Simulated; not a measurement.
# C(111) slab, H on both faces: what relaxation changes, and what the functional changes

Question: how much do forces, bonds and gap change on relaxation, and how much more on changing the functional?

Main program and level: unnamed code; Kohn-Sham DFT, PBEsol, PAW set soft_1, plane waves; other functionals as single points.

### Step 1. Set-up

The cell holds 288 atoms: 256 C and 32 H. Its edges and angles: a = 10.089 Å, b = 10.089 Å, c = 29.111 Å, α = 90.0°, β = 90.0°, γ = 120.0°. Diamond-structure C (a = 3.567 A), (111) slab of 16 atomic planes, 4 x 4 surface cells, H on the broken bonds of both faces, 12 A of vacuum; displaced by a Gaussian of 0.02 A. Regions: slab, 256 atoms (256 C); hydrogen, 32 atoms (32 H). Vacuum lies along c.

### Step 2. Script and output

ASE makes the structure inside the script; the seeds are typed, so the same atoms come back each time. Only Γ is sampled; the cell is 8.7 Å or more across in its periodic directions. That is coarse for a crystal this narrow. A smearing of 0.05 eV is typed, for levels that come near the Fermi level; it changes nothing where a wide gap is open. The PAW files are read from a folder beside the script (unnamed code's set soft_1), and the density starts from superposed atoms. These files were made with PBE and serve the other functionals as an approximation. No cutoff is typed, so the potentials' recommended one is used (420 eV). Relaxations have a force tolerance of 0.05 eV/Å and at most 88 steps, at fixed cell. Other functionals then run as single points, where residual forces hint at how far their own minimum lies, scaled by the stiffness.

Contents of workflow.py:

```python
import time
import numpy as np
from ase import Atoms
from ase.build import bulk, make_supercell, surface
from ase.neighborlist import neighbor_list
import dft as az

u = bulk('C', 'diamond', a=3.567)
u.positions += np.array([0.0877, 0.0877, 0.0877]) @ u.cell[:]; u.wrap(eps=1e-6)
full = surface(u, [1, 1, 1], 10, vacuum=5)
full.set_cell(full.cell.cellpar(), scale_atoms=True)  # standard orientation
full.set_tags(0)
full = make_supercell(full, [[4, 0, 0], [-4, 4, 0], [0, 0, 1]])
full.set_cell(full.cell.cellpar(), scale_atoms=True)  # standard orientation
z = full.positions[:, 2] - full.positions[:, 2].min()
keep = (z > 1.96) & (z < 17.09)
i, j, D = neighbor_list('ijD', full, 1.78)
miss = keep[i] & ~keep[j]
bond = {'C': 1.09}
caps = [full.positions[a] + d / np.linalg.norm(d) * bond[full[a].symbol] for a, d in zip(i[miss], D[miss])]
atoms = full[keep] + Atoms('H' * len(caps), caps)
atoms.set_tags([0] * keep.sum() + [1] * len(caps))
atoms.center(vacuum=6, axis=2); atoms.pbc = True
atoms.rattle(0.02, seed=90059)
atoms.wrap()
bond_cut = {('C', 'C'): 1.85, ('C', 'H'): 1.34}  # longest bond (A)
print(atoms.get_chemical_formula(), "-", len(atoms), "atoms; cell", atoms.cell.cellpar().round(3))

def setup(atoms):
    return (
        az.Crystal.from_ase(atoms)
        .calculation()
        .functional("pbesol")
        .pseudopotentials("paw", paw={"folder": "./paw"}, xc_functional="pbe")
        .kpoints(1, 1, 1)
        .occupations("fermi_dirac", width=0.05)
    )

def relaxed(atoms):
    steps = []
    calc = setup(atoms).relax(force_tolerance=0.05, max_steps=88).forces()
    keep = lambda event: steps.append(event["data"]) if event["event"] == "relax_step" and event["data"].get("accepted", True) else None
    try:
        az.Session.from_yaml(calc.to_yaml()).plan(threads=4).execute(on_event=keep)
    except az.NonConvergedError as error:
        print("relaxation stopped at the step limit:", str(error).split(". ")[0])
    final = atoms.copy()
    final.set_cell(steps[-1].get("cell_ang", atoms.cell))
    final.positions = steps[-1]["positions_ang"]
    print(f"{len(steps)} steps, energy change {steps[-1]['lagrangian_ev'] - steps[0]['lagrangian_ev']:+.3f} eV, largest force component {steps[-1]['allowed_force_max_ev_ang']:.3f} eV/A", flush=True)
    return final

def gap_of(report):
    e = np.concatenate(report["eigenvalues_ev"]); f = np.concatenate(report["occupations"])
    f = f / f.max()  # a half-filled level counts on both sides, so the gap is then zero
    return e[f > 0.3].max(), e[f < 0.7].min()

free = atoms.copy()
free.set_constraint()
before = setup(free).forces().band_table().run(threads=4).report
start = time.time()
final = relaxed(atoms)
final.set_constraint()
print(f"relaxation took {time.time() - start:.0f} s; cell now", final.cell.cellpar().round(3))
after = setup(final).forces().band_table().run(threads=4).report
print("              F (eV/atom)  largest force  gap (eV)")
for name, r in (("as built", before), ("relaxed", after)):
    homo, lumo = gap_of(r)
    print(f"{name:12s} {r['free_energy_ev'] / len(atoms):12.5f} {np.linalg.norm(r['forces_ev_ang'], axis=1).max():14.3f} {max(lumo - homo, 0):9.3f}")

def bonds(a):
    i, j, d = neighbor_list("ijd", a, bond_cut)
    pair = np.array(["-".join(sorted(p)) for p in zip(np.array(a.symbols)[i], np.array(a.symbols)[j])])
    return {str(p): (int((pair == p).sum() // 2), round(float(d[pair == p].mean()), 3), round(float(d[pair == p].std()), 3)) for p in sorted(set(pair))}

print("bonds as built (count, mean, spread):", bonds(atoms))
print("bonds relaxed:                       ", bonds(final))
print("other functionals on the relaxed geometry")
print("    functional  rms force (eV/A)  gap (eV)  time (s)")
for xc, vdw in [("revpbe", "d3bj"), ("pbe", None), ("pbe", "d4")]:
    start = time.time()
    try:
        r = setup(final).functional(xc, dispersion=vdw or 'none').forces().band_table().run(threads=4).report
    except az.DftError as error:
        print(xc, 'failed:', str(error)[:110])
        continue
    homo, lumo = gap_of(r)
    print(f"{xc + ('+' + vdw if vdw else ''):>14s} {np.sqrt(np.mean(np.square(r['forces_ev_ang']))):17.3f} {max(lumo - homo, 0):9.3f} {time.time() - start:9.1f}", flush=True)
```

Launch:

```
> python workflow.py
```

Output:

```text
C256H32 - 288 atoms; cell [ 10.089  10.089  29.111  90.     90.    120.   ]
DeckWarning: basis.ecutwfc = 420 eV, auto-derived from the records' recommended cutoffs: set by C (normal level)
4 steps, energy change -7.707 eV, largest force component 0.044 eV/A
relaxation took 235 s; cell now [ 10.089  10.089  29.111  90.     90.    120.   ]
              F (eV/atom)  largest force  gap (eV)
as built       -220.97357          5.176     2.508
relaxed        -221.00033          0.045     2.691
bonds as built (count, mean, spread): {'C-C': (496, 1.545, 0.027), 'C-H': (32, 1.092, 0.03)}
bonds relaxed:                        {'C-C': (496, 1.54, 0.004), 'C-H': (32, 1.114, 0.0)}
other functionals on the relaxed geometry
    functional  rms force (eV/A)  gap (eV)  time (s)
   revpbe+d3bj             0.078     2.552      92.8
           pbe             0.066     2.647      98.7
        pbe+d4             0.055     2.647     106.6
```

Wall time 12 min (4 threads of Arm Neoverse V1, shared host); peak memory 4.9 GiB; 47 min of CPU time.

### Step 3. What the run shows

The atoms that moved most (Å):

| atom | dx | dy | dz | length |
| --- | --- | --- | --- | --- |
| C159 | -0.060 | -0.033 | -0.105 | 0.125 |
| H282 | 0.005 | 0.033 | -0.102 | 0.108 |
| C191 | 0.009 | 0.000 | -0.102 | 0.102 |
| C50 | -0.011 | -0.004 | 0.101 | 0.101 |
| C242 | -0.012 | -0.006 | 0.095 | 0.096 |
| C143 | -0.040 | 0.012 | -0.084 | 0.094 |
| C226 | -0.017 | -0.004 | 0.087 | 0.089 |
| C31 | -0.005 | 0.005 | -0.088 | 0.088 |

These labels count atoms from 1, where the script counts from 0.

### Step 4. Outcome

```json
{
  "energy gained by relaxing": "26.8 meV/atom",
  "largest force": "5.2 → 0.045 eV/Å",
  "gap on the mesh": "2.51 → 2.69 eV",
  "residual force on the relaxed geometry": "0.055 eV/Å (PBE+D4) to 0.078 eV/Å (revpbe+D3(BJ))",
  "gap under the other functionals": "2.55 eV (revpbe+D3(BJ)) to 2.65 eV (PBE+D4)"
}
```

**Reading.** Relaxing lowers the energy by 26.8 meV/atom over 4 accepted steps, the start counted, which includes undoing the random displacements of the start. Mean bond lengths within the typed cutoffs (spread in brackets): C-C 1.545 (0.027) → 1.540 (0.004) Å; C-H 1.092 (0.030) → 1.114 (0.000) Å. Relaxing widens the gap by 0.18 eV. On that geometry revpbe+D3(BJ) leaves the largest residual forces, 0.078 eV/Å r.m.s. against 0.0087 for the functional that relaxed it. The other functionals move the gap by up to 0.14 eV, against 0.18 eV for the relaxation. Part of the relaxation's effect on the gap and on the spread of bonds only undoes the random displacements. Unless the band edges fold onto the sampled k-points, the gap at this level is narrower than the printed one, by up to an eV in wide bands, and a small gap may close. Local and semilocal functionals put gaps too low. The files' partial waves and projectors were made with PBE, which enters the differences between functionals. In a slab, wire or cluster the gap can be set by surface or vacuum states and not by the bulk bands. The k-sampling is coarse for a crystal this narrow and wasn't tested: gaps can be off by tenths of an eV or more and small forces by their own size; differences on the same mesh are the more reliable part, a hybrid's apart.

[Logs are printed without paths, hosts, clocks, repeated set-up lines and the standing remarks that a program may print on its own settings, such as how far it seeks lower states.]

[Hosts, paths, dates, database ids (printed as entryN), source tags and the programs' standing remarks are cut or masked in the printed files.]

[Scripts of this kind were picked in part by their result: those with far moves, changed bonds, near-zero gaps or large misses at database cells are mostly left out.]
